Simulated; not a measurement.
Computed results, one entry a study.

MgGaB4: relaxing a made-up structure. It takes space group P6/mmm (No. 191, hexagonal). Conventional cell: a = 3.064 Å, b = 3.064 Å, c = 6.831 Å, α = 90.00°, β = 90.00°, γ = 120.00°. Nearest to Ga lie 12 B at 2.43 Å. Nearest to Mg lie 12 B at 2.49 Å. B has 3 B at 1.77 Å and 3 Ga at 2.43 Å and 3 Mg at 2.49 Å nearest. Farther neighbours are not listed. The calculation used DFT, PBEsol, plane-wave PAW, files of the set soft_1, scalar-relativistic, no spin, cell and ions relaxed at zero pressure; PAW set soft_1 (and 1 further level or step), with cutoff 420 eV, 10×10×4 k-mesh, Fermi-Dirac occupations, smearing width 0.05 eV, PAW set soft 1 in one of its runs. The space group, relaxed is P6/mmm, the conventional cell is a = 3.064, b = 3.064, c = 6.831 Å; α = 90.0°, β = 90.0°, γ = 120.0° and the volume per atom is 9.25 Å³ (guess 8.92). It took 2 runs, 11 s in all on 4 threads of Arm Neoverse V1, shared host (the runs of this entry). MgGaB4 relaxes to P6/mmm with a = 3.064, b = 3.064 and c = 6.831 Å. The guessed volume was 4 % too small. Bands cross the Fermi level, so it is a metal or semimetal at this level. The electron count is odd, which forces that without spin polarisation or a larger cell.

[Hosts, paths, dates, database ids (printed as entryN), source tags and the programs' standing remarks are cut or masked in the printed files.]
